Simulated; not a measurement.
**1T-VSSe monolayer in a perpendicular field**

What dipole does a perpendicular field induce in the 1T-VSSe monolayer? A positive field points along +c.

Main program and level: unnamed code; plane-wave DFT, PBE-D3(BJ), built-in PAW.

This is a report of a sequence of runs, with most program output left out.

### 1. The structure

The cell holds 3 atoms: 1 Se, 1 V and 1 S. Cell: a = 3.250 Å, b = 3.250 Å, c = 37.766 Å, α = 90.0°, β = 90.0°, γ = 120.0°. Vacuum lies along c.

Coordinates:

```cif
data_structure
_symmetry_space_group_name_H-M 'P 1'
_symmetry_Int_Tables_number 1
_cell_length_a 3.2500
_cell_length_b 3.2500
_cell_length_c 37.7661
_cell_angle_alpha 90.000
_cell_angle_beta 90.000
_cell_angle_gamma 120.000
_cell_volume 345.46
loop_
_atom_site_label
_atom_site_type_symbol
_atom_site_fract_x
_atom_site_fract_y
_atom_site_fract_z
_atom_site_occupancy
Se1 Se 0.66667 0.33333 0.45543 1
V2 V 0.00000 0.00000 0.50298 1
S3 S 0.33333 0.66667 0.54457 1
```

### 2. Relaxing the slab

The starting cell is a guess, so the in-plane lattice and the atoms are relaxed first, with the slab cut off from its images along the normal.

input.yaml

```yaml
crystal:
  lattice:
    - [3.25, 0.0, 0.0]
    - [-1.625, 2.8145825623, 0.0]
    - [0.0, 0.0, 37.7660927913]
  atoms:
    - { symbol: Se, position: [0.6666666667, 0.3333333333, 0.4554349875] }
    - { symbol: V, position: [0.0, 0.0, 0.5029758306], spin: 1.0 }
    - { symbol: S, position: [0.3333333333, 0.6666666667, 0.5445650125] }
  periodic: [true, true, false]
magnetization:
  spin_polarized: true
kpoints:
  mp_grid: { grid: [12, 12, 1] }
hamiltonian:
  xc: pbe
  dispersion: d3bj
scf:
  occupations: { method: fermi_dirac, width: 0.05 }
  convergence: { dr2_threshold: 1.0e-09 }
relax:
  f_tol: 0.004
  max_steps: 90
  cell: {}
output:
  write_potential: true
  write_density: true
  volumetric_format: npy
```

The run is started by

```sh
> dft run input.yaml --threads 4 --pin off --max-ram 6144MiB --backend cpu --events-out ev --progress --plain --runs-dir out
```

Elapsed: 38 s, on 4 threads of Intel Xeon Platinum 8488C (Sapphire Rapids), shared host; peak memory 0.86 GiB.

Relaxation path:

```csv
step,energy less that of the first step (eV),largest force component (eV/Å),volume (Å³)
1,0.0000,1.9980,345.46
2,-0.3046,0.6955,345.45
3,-0.3255,0.1355,341.74
4,-0.3268,0.0174,340.06
5,-0.3268,0.0082,339.82
6,-0.3268,0.0007,339.65
7*,-0.3267,0.0008,339.65
```

Relaxation steps marked * repeat the geometry before them on a plane-wave basis chosen anew for their cell, so energy and pressure can jump there.

Forces are held to the 6 operations that the run works with; a distortion that breaks them can't arise in this run.

```csv
cell as run,before,after,change
a (Å),3.250,3.223,-0.8 %
b (Å),3.250,3.223,-0.8 %
```

The atoms that moved most (Å, along periodic axes as changes of fractional coordinates times the final cell, across vacuum about the mean position):

```csv
atom,dx,dy,dz,length
S3,0.000,0.000,-0.157,0.157
Se1,0.000,0.000,0.153,0.153
```

The relaxed structure:

```xyz
3
Lattice="3.2225 0.0000 0.0000 -1.6113 2.7908 0.0000 0.0000 0.0000 37.7661" Properties=species:S:1:pos:R:3
Se    1.6113    0.9303   17.3528
V     0.0000    0.0000   18.9999
S     0.0000    1.8605   20.4088
```

Numbers from this step:

- energy at zero smearing: -9286.8254 eV
- total moment: 0.5420 μB
- site moments: -0.03700, 0.4797, -0.005072 μB

Site moment by atom:

```csv
atom,site moment (μB)
Se1,-0.037
V2,0.480
S3,-0.005
```

The lattice constant a goes from 3.250 to 3.223 Å.

### 3. Atoms held, field 0

A sawtooth potential applies the field, turning back in the middle of the vacuum. With the dipole correction the typed value is the field outside the slab. The induced dipole is small, so the SCF threshold is tight.

The cell differs from the one that the last finished run ended in (c 37.766 → 21.056 Å).

input.yaml

```yaml
crystal:
  lattice:
    - [3.2225458048, 0.0, 0.0]
    - [-1.6112729024, 2.7908065318, 0.0]
    - [0.0, 0.0, 21.0559611664]
  atoms:
    - { symbol: Se, position: [0.6666666667, 0.3333333333, 0.4274323993], spin: -0.04 }
    - { symbol: V, position: [0.0, 0.0, 0.5056544638], spin: 0.48 }
    - { symbol: S, position: [0.3333333333, 0.6666666667, 0.5725676007], spin: -0.01 }
magnetization:
  spin_polarized: true
kpoints:
  mp_grid: { grid: [18, 18, 1] }
  band_path:
    path: [[0, 0, 0], [0.5, 0, 0], [0.33333333, 0.33333333, 0], [0, 0, 0]]
    npoints: 16
hamiltonian:
  xc: pbe
  dispersion: d3bj
scf:
  occupations: { method: fermi_dirac, width: 0.02585 }
  convergence: { dr2_threshold: 1.0e-10 }
efield:
  axis: 3
  dipole_correction: true
  ramp_position: 0.97
  ramp_width: 0.06
  amplitude: 0
output:
  dos: { projected: true, e_range: [-6, 5] }
  bader: true
  write_potential: true
  write_density: true
  volumetric_format: npy
  elf: true
```

Elapsed: 16 s, on 4 threads; peak memory 0.8 GiB; 63 s of CPU time.

This step gave:

- energy at zero smearing: -9286.8317 eV
- total moment: 0.5824 μB
- site moments: -0.03747, 0.5116, -0.004379 μB
- work function, upper face: 5.448 eV
- work function, lower face: 4.897 eV
- dipole along the normal: -0.02740 e·Å
- step between the vacuum levels: 0.5513 eV

Running mean over a fixed 2.8 Å (it still follows the layers) of the planar mean; the ramp of the sawtooth is left out. Table of electron's electrostatic potential energy less the Fermi level by z:

```csv
z (Å),electron's electrostatic potential energy less the Fermi level (eV)
2.92,4.90
3.36,4.90
3.80,4.90
4.09,4.90
4.53,4.90
4.97,4.89
5.41,4.89
5.85,4.86
6.14,4.81
6.58,4.59
7.02,3.75
7.46,2.27
7.90,0.643
8.33,-0.985
8.63,-2.05
9.07,-4.00
9.50,-5.91
9.94,-6.84
10.38,-7.23
10.67,-7.49
11.11,-7.66
11.55,-6.85
11.99,-4.85
12.43,-2.59
12.72,-1.21
13.16,0.815
13.60,2.90
14.04,4.58
14.48,5.24
14.91,5.40
15.21,5.43
15.65,5.44
16.08,5.45
16.52,5.45
16.96,5.45
17.25,5.45
17.69,5.45
18.13,5.45
```

The density of states has structure finer than the step of the table below, so its rows give means over 0.2 eV, whole bins alone (the curve runs from -6 to 1.99 eV). Peaks (eV: height): total -4.87: 8.85, -4.81: 6.83, -3.35: 5.99, -2.64: 5.90, 0.70: 7.44, 1.06: 14.1, 1.64: 8.06; up -4.87: 6.86, -4.29: 3.21, -3.49: 3.47, -2.64: 4.17, 0.59: 4.69, 0.70: 7.05, 1.06: 11.1; down -4.81: 5.22, -3.35: 4.76, -2.50: 3.01, 0.34: 3.14, 1.17: 4.13, 1.28: 5.32, 1.64: 8.06.

Table of density of states by energy, zero at the Fermi level; means over each step; values in states/eV a cell:

```csv
energy (eV),total,up,down
-5.8,0.795,0.402,0.393
-5.6,0.863,0.453,0.410
-5.4,1.34,0.745,0.596
-5.2,1.62,0.795,0.823
-5.0,2.75,1.51,1.24
-4.8,4.82,2.44,2.39
-4.6,2.51,1.18,1.33
-4.4,1.58,0.874,0.711
-4.2,1.73,0.810,0.921
-4.0,0.950,0.577,0.372
-3.8,2.38,1.32,1.06
-3.6,2.94,1.74,1.20
-3.4,3.96,1.59,2.37
-3.2,2.03,1.01,1.02
-3.0,2.99,1.81,1.18
-2.8,3.83,1.79,2.04
-2.6,3.99,2.05,1.94
-2.4,3.67,1.65,2.02
-2.2,2.33,1.17,1.16
-2.0,2.44,1.27,1.17
-1.8,2.55,1.20,1.36
-1.6,1.70,0.821,0.875
-1.4,1.34,0.726,0.617
-1.2,1.53,0.831,0.703
-1.0,1.14,0.509,0.626
-0.8,0.913,0.585,0.328
-0.6,1.03,0.788,0.246
-0.4,1.52,1.06,0.460
-0.2,2.30,1.62,0.681
0.0,1.44,0.623,0.819
0.2,1.64,0.459,1.18
0.4,1.69,0.287,1.40
0.6,2.86,2.37,0.491
0.8,3.72,3.38,0.333
1.0,5.89,4.26,1.63
1.2,3.69,0.298,3.40
1.4,1.62,0,1.62
1.6,3.03,0,3.03
1.8,0.457,0,0.457
```

Projected DOS per atom over height of the atomic layer and energy from the Fermi level. Layers: Se V S from below.

Ten even steps from '_' (0.04 states/eV) to '@' (3.70 states/eV), each cell a mean:
```
__..__
__==__
::@@..
..**__
__--__
__--__
__--__
__..__
....__
..____
::..::
::..::
------
::----
::::::
::::--
____..
..__..
--..==
::__::
..____
______
```
Columns: height of the atomic layer (Å) from 9 to 12.1 (not evenly spaced); rows upwards: energy from the Fermi level (eV) from -5.96 to 1.96.

Projected DOS per atom, spin up over height of the atomic layer and energy from the Fermi level. Layers: Se V S from below.

Ten even steps from '0' (0.00 states/eV) to '9' (2.14 states/eV), each cell a mean:
```
000
000
181
291
010
020
040
020
110
110
211
211
323
233
112
223
101
101
313
212
101
000
```
Columns: height of the atomic layer (Å) from 9 to 12.1 (not evenly spaced); rows upwards: energy from the Fermi level (eV) from -5.96 to 1.96.

Projected DOS per atom, spin down over height of the atomic layer and energy from the Fermi level. Layers: Se V S from below.

Values in states/eV, 22 rows by 3 columns, each cell a mean:
```
0.04 0.55 0.03
0.26 1.86 0.17
0.45 1.89 0.26
0.06 0.29 0.04
0.10 0.98 0.14
0.08 0.61 0.11
0.07 0.34 0.07
0.10 0.14 0.05
0.32 0.19 0.15
0.34 0.14 0.20
0.57 0.21 0.46
0.55 0.22 0.46
0.64 0.67 0.80
0.41 0.52 0.64
0.49 0.45 0.64
0.44 0.32 0.51
0.16 0.15 0.25
0.38 0.19 0.33
0.68 0.33 0.83
0.43 0.19 0.43
0.24 0.12 0.17
0.18 0.09 0.11
```
Columns: height of the atomic layer (Å) from 9 to 12.1 (not evenly spaced); rows upwards: energy from the Fermi level (eV) from -5.96 to 1.96.

Deep bands are left out, so band numbers here count from the lowest band kept and differ from the log's. The electronic bands at the labelled points (eV, zero at the Fermi level; # counts the bands kept):

```csv
point,up #5,up #6,up #7,up #8,down #5,down #6,down #7,down #8
Γ,-0.36,-0.36,-0.10,0.88,0.21,0.21,0.45,0.85
halfway,-1.74,-1.09,-0.57,0.80,-1.70,-0.86,-0.06,1.28
M,-2.48,-0.99,-0.97,0.67,-2.44,-0.99,-0.50,1.27
halfway,-2.72,-2.53,-0.02,0.77,-2.64,-2.47,0.41,1.33
K,-2.92,-2.91,0.59,0.64,-2.84,-2.80,1.14,1.19
halfway,-2.21,-1.56,-0.18,0.59,-2.07,-1.49,0.37,0.96
Γ,-0.36,-0.36,-0.10,0.88,0.21,0.21,0.45,0.85
```

Spin density in the ca plane at fractional y = 0.000, with atoms of V within 0.2 Å of it.

Ten even steps from '0' (-0.01 e/Å³) to '9' (0.62 e/Å³), each cell a mean:
```
00000000000000000013752000000000000000000000
00000000000000000001110000000000000000000000
00000000000000000000000000000000000000000000
00000000000000000000000000000000000000000000
00000000000000000000000000000000000000000000
00000000000000000000000000000000000000000000
00000000000000000001321000000000000000000000
00000000000000000025973100000000000000000000
```
Columns run along c (16.0 Å, from fractional 0.16 to 0.92 of the cell), rows up along a (3.2 Å). Atoms in or near the plane, at fractional coordinates: V at (0.51, 0.00).

Valence density in the ca plane at fractional y = 0.000, with atoms of V within 0.2 Å of it. It is the smooth field of the valence electrons, not physical close to the nuclei.

Values in units of 1e0 e/Å³, 5 rows by 16 columns, each cell a mean:
```
0.0 0.0 0.0 0.0 0.0 0.0 0.1 0.2 3.5 3.8 0.2 0.0 0.0 0.0 0.0 0.0
0.0 0.0 0.0 0.0 0.0 0.0 0.2 0.4 0.4 0.4 0.4 0.1 0.0 0.0 0.0 0.0
0.0 0.0 0.0 0.0 0.0 0.0 0.2 0.5 0.3 0.3 0.5 0.1 0.0 0.0 0.0 0.0
0.0 0.0 0.0 0.0 0.0 0.0 0.1 0.3 0.7 0.7 0.3 0.1 0.0 0.0 0.0 0.0
0.0 0.0 0.0 0.0 0.0 0.0 0.1 0.2 5.1 5.6 0.2 0.0 0.0 0.0 0.0 0.0
```
Columns run along c (16.0 Å, from fractional 0.09 to 0.85 of the cell), rows up along a (3.2 Å). Atoms in or near the plane, at fractional coordinates: V at (0.51, 0.00).

ELF in the ca plane at fractional y = 0.000, with atoms of V within 0.2 Å of it. It is the smooth field of the valence electrons, not physical close to the nuclei.

Ten even steps from '0' (0.00) to '9' (0.78), each cell a mean:
```
00000000000000000012222899612210000000000000
00000000000000001245652355335532000000000000
00000000000000024688886212489986310000000000
00000000000000136899987434799998520000000000
00000000000000136899987423699997420000000000
00000000000000012567774222368764200000000000
00000000000000000123432687423321000000000000
00000000000000000001213899711100000000000000
```
Columns run along c (16.0 Å, from fractional 0.09 to 0.85 of the cell), rows up along a (3.2 Å). Atoms in or near the plane, at fractional coordinates: V at (0.51, 0.00).

The work function of the upper face is 5.45 eV.

### 4. Single point, field 0.1 V/Å

Edit input.yaml of step 3 so:

```diff
@@ -27,6 +27,4 @@
   ramp_width: 0.06
-  amplitude: 0
+  amplitude: 0.1
 output:
-  dos: { projected: true, e_range: [-6, 5] }
-  bader: true
   write_potential: true
@@ -34,2 +32 @@
   volumetric_format: npy
-  elf: true
```

Run time: 9.8 s. Hardware: 4 threads; peak memory 0.77 GiB; 37 s of CPU time.

The dipole is -0.00144 e·Å, 0.0260 e·Å from its value without field.

### 5. Atoms held, field -0.1 V/Å

Edit input.yaml of step 4 so:

```diff
@@ -27,3 +27,3 @@
   ramp_width: 0.06
-  amplitude: 0.1
+  amplitude: -0.1
 output:
```

The job ended after 9.8 s (4 threads; peak memory 0.79 GiB; 37 s of CPU time).

The dipole is -0.0533 e·Å, -0.0259 e·Å from its value without field.

### 6. Single point, field 0.5 V/Å

Edit input.yaml of step 5 so:

```diff
@@ -27,3 +27,3 @@
   ramp_width: 0.06
-  amplitude: -0.1
+  amplitude: 0.5
 output:
```

The job ended after 10 s (4 threads; peak memory 0.79 GiB).

The dipole is 0.103 e·Å, 0.130 e·Å from its value without field.

### 7. Single point, field -0.3 V/Å

Edit input.yaml of step 6 so:

```diff
@@ -27,4 +27,6 @@
   ramp_width: 0.06
-  amplitude: 0.5
+  amplitude: -0.3
 output:
+  dos: { projected: true, e_range: [-6, 5] }
+  bader: true
   write_potential: true
@@ -32 +34,2 @@
   volumetric_format: npy
+  elf: true
```

It took 16 s on 4 threads; peak memory 0.79 GiB.

The dipole is -0.105 e·Å, -0.0778 e·Å from its value without field.

### 8. Response, atoms held

This step: plane-wave DFT, PBE-D3(BJ), built-in PAW; response to a field along the normal, atoms held.

The dipoles give the slope, and the difference of two potentials shows where the field is screened.

Numbers from this step:

| Item | Value |
| --- | --- |
| equivalent conductor thickness p/(ε₀AE) | 5.221 Å |
| distance between the outer atoms | 3.056 Å |

Table of dipole of the cell by applied field:

```csv
applied field (V/Å),dipole of the cell (e·Å)
-0.300,-0.105
-0.100,-0.0533
0.000,-0.0274
0.100,-0.00144
0.500,0.103
```

Table of total moment by applied field:

```csv
applied field (V/Å),total moment (μB)
-0.300,0.577
-0.100,0.581
0.000,0.582
0.100,0.584
0.500,0.591
```

Local field over the applied field, running mean. From the potentials at -0.1 and 0.1 V/Å; running mean over 2.5 Å. Local field over applied field against z:

```csv
z (Å),local field over applied field
4.09,0.999
4.39,0.999
4.83,0.997
5.12,0.994
5.56,0.984
5.85,0.971
6.14,0.948
6.58,0.885
6.87,0.817
7.16,0.730
7.60,0.581
7.90,0.476
8.33,0.320
8.63,0.223
8.92,0.145
9.36,0.0742
9.65,0.0514
9.94,0.0378
10.38,0.0266
10.67,0.0292
11.11,0.0479
11.41,0.0667
11.70,0.0973
12.14,0.185
12.43,0.270
12.72,0.370
13.16,0.528
13.45,0.632
13.89,0.779
14.18,0.858
14.48,0.915
14.91,0.964
15.21,0.981
15.50,0.990
15.94,0.996
16.23,0.998
16.67,0.999
16.96,1.000
```

Electrons, planar mean, per unit field. Table of induced electron density by z:

```csv
z (Å),induced electron density (e/Å³ per V/Å)
4.09,2.6e-6
4.53,7.0e-6
4.97,2.0e-5
5.41,5.2e-5
5.85,1.4e-4
6.29,3.3e-4
6.73,7.8e-4
7.16,0.00169
7.60,0.00306
8.04,0.00357
8.48,0.00162
8.92,8.0e-4
9.36,8.2e-4
9.80,-4.0e-4
10.24,-9.5e-4
10.82,6.3e-4
11.26,3.0e-4
11.70,-8.1e-4
12.14,-6.0e-4
12.58,-0.00244
13.01,-0.00383
13.45,-0.00266
13.89,-0.00130
14.33,-5.5e-4
14.77,-2.2e-4
15.21,-8.4e-5
15.65,-3.1e-5
16.08,-1.1e-5
16.52,-3.9e-6
16.96,-1.4e-6
```

By hand: between -0.1 and 0.1 V/Å the dipole changes by 0.05190 e·Å, a slope of 0.2595 e·Å²/V. A perfect conductor of thickness t has p = ε₀AEt, so t = 180.95 × 0.2595 / 8.994 = 5.22 Å (e/ε₀ = 180.95 V·Å, A in Å²).

The induced dipole is that of a conductor 5.22 Å thick.

### 9. Field on, atoms free, field 0.1 V/Å

This step: plane-wave DFT, PBE-D3(BJ), built-in PAW.

Now the atoms may follow the field. A weak field makes forces of meV/Å to tens of meV/Å, so the force tolerance is set well below the usual one.

input.yaml, the sections that differ from step 7:

```yaml
kpoints:
  mp_grid: { grid: [12, 12, 1] }
efield:
  axis: 3
  dipole_correction: true
  ramp_position: 0.97
  ramp_width: 0.06
  amplitude: 0.1
relax:
  f_tol: 0.001
  max_steps: 60
output:
  write_potential: true
  write_density: true
  volumetric_format: npy
# crystal, magnetization, hamiltonian, scf: as in step 7
```

It took 21 s on 4 threads; peak memory 0.63 GiB.

No atom moved by 0.005 Å in the relaxation.

This step gave:

```
energy at zero smearing : -9286.8248 eV
total moment            : -0.6763 μB
site moments            : 0.03987, -0.5845, 0.002601 μB
dipole along the normal : -5.39e-4 e·Å
```

Site moment by atom:

```csv
atom,site moment (μB)
Se1,0.040
V2,-0.585
S3,0.003
```

The relaxation took 4 steps and lowered the energy by 5.5e-5 eV; the largest force on the free atoms ends at 8.0e-5 eV/Å.

The dipole is -5.4e-4 e·Å, 0.0269 e·Å from its value without field.

(Part 1 of 2 ends here.)

[Logs are printed without paths, hosts, clocks, repeated set-up lines and the standing remarks that a program may print on its own settings, such as how far it seeks lower states.]

[Hosts, paths, dates, database ids (printed as entryN), source tags and the programs' standing remarks are cut or masked in the printed files.]

[Maps of the electrostatic potential energy from the program leave out the sawtooth potential of an applied field or a dipole correction, so their vacuum need not be flat; planar profiles and work functions include it.]

[The density of states shown here was stored with 400 of the rows of the run's finer table, so its peaks can read low, often by over a quarter, or be missed, and its means over a window can be off by a tenth or more.]
